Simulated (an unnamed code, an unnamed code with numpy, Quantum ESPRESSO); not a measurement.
# BeH2 (invented, CdI2 type): Seebeck coefficient, 600 K against n-type doping, fitted and tested on a withheld row

System: BeH2 (invented, CdI2 type), 1 Be and 2 H in the cell, space group P-3m1. Cell as run: a = 2.312, b = 2.312, c = 4.103 Å, angles 90.0, 90.0, 120.0°, 3 atoms.

Method: DFT PBEsol, scalar-relativistic, plane waves, PseudoDojo norm-conserving pseudopotentials (Quantum ESPRESSO 7.5 and the unnamed code). Semilocal functionals usually give gaps that are too small, and light masses that are too light along with them. The structure was built on a prototype and is not known to exist; its stability against other structures was not tested. The cutoff lies under the value recommended for these files.

Boltzmann transport in rigid bands with a constant relaxation time, without phonon drag. Mean of the diagonal.

The table, with one value held back:

| n-type doping (cm⁻³) | Seebeck coefficient, 600 K (μV/K) |
| --- | --- |
| 1.000e17 | -858.2 |
| 1.000e18 | -659.8 |
| 3.000e18 | -565.2 |
| 1.000e19 | -461.7 |
| 3.000e19 | ? |
| 1.000e20 | -266.6 |
| 3.000e20 | -179.3 |
| 1.000e21 | -99.3 |

Q: Choose a law, fit it, and give the withheld Seebeck coefficient, 600 K (n-type doping = 3.000e19 cm⁻³).

**Law.** For a non-degenerate semiconductor the Seebeck coefficient moves by (k/e) ln 10 = 198 μV/K for each decade of carriers, a straight line in log10 n. Only rows with |S| over 200 μV/K (a picked bound, near the onset of degeneracy) and past any maximum of |S| are used. In symbols, S = c0 + c1 log10 n, with Seebeck coefficient, 600 K in μV/K.

**Fit.** Least squares on 5 rows: the means are 18.4954 for log10 n and -562.3 for the value; the sums about the means are Sxx = 5.00042 and Sxy = 986.517. So c1 = Sxy/Sxx = 197.287 and c0 = -562.3 − c1 × 18.4954 = -4211.2.

| n-type doping (cm⁻³) | log10 n | computed | fit | computed − fit |
| --- | --- | --- | --- | --- |
| 1.000e17 | 17 | -858.2 | -857.32 | -0.88 |
| 1.000e18 | 18 | -659.8 | -660.03 | 0.23 |
| 3.000e18 | 18.477 | -565.2 | -565.93 | 0.73 |
| 1.000e19 | 19 | -461.7 | -462.75 | 1.05 |
| 1.000e20 | 20 | -266.6 | -265.46 | -1.14 |

The slope is 197 μV/K a decade, 99 % of the non-degenerate 198.

**Prediction.** At n-type doping = 3.000e19 cm⁻³, log10 n = 19.477, so the law predicts -368.64 μV/K. The computed value is -367.8 μV/K, 0.84 above the prediction (0.2 % of it). The row lies between fitted rows, so this is an interpolation. The miss is about equal to the rms residual of the fit, 0.87.

Measured cost of this study's runs, whether or not they are used above (unnamed code, PBEsol, BeH2, 3 atoms, cutoff 1197.3 eV), all on 4 threads of Arm Neoverse V2, shared host:

| run | k-mesh | dense mesh | runs | wall time |
| --- | --- | --- | --- | --- |
| SCF | 9×9×4 | – | 1 | 0.45 s |
| relaxation of atoms | 12×12×6 | – | 1 | 1.6 s |
| SCF, dense-mesh levels and bands, from a saved state | 12×12×6 | 18×18×8 | 1 | 2.3 s |
| SCF and states at listed k-points, from a saved state | 12×12×6 | – | 3 | 1.1 to 1.9 s each |

[Hosts, paths, dates, database ids (printed as entryN), source tags and the programs' standing remarks are cut or masked in the printed files.]
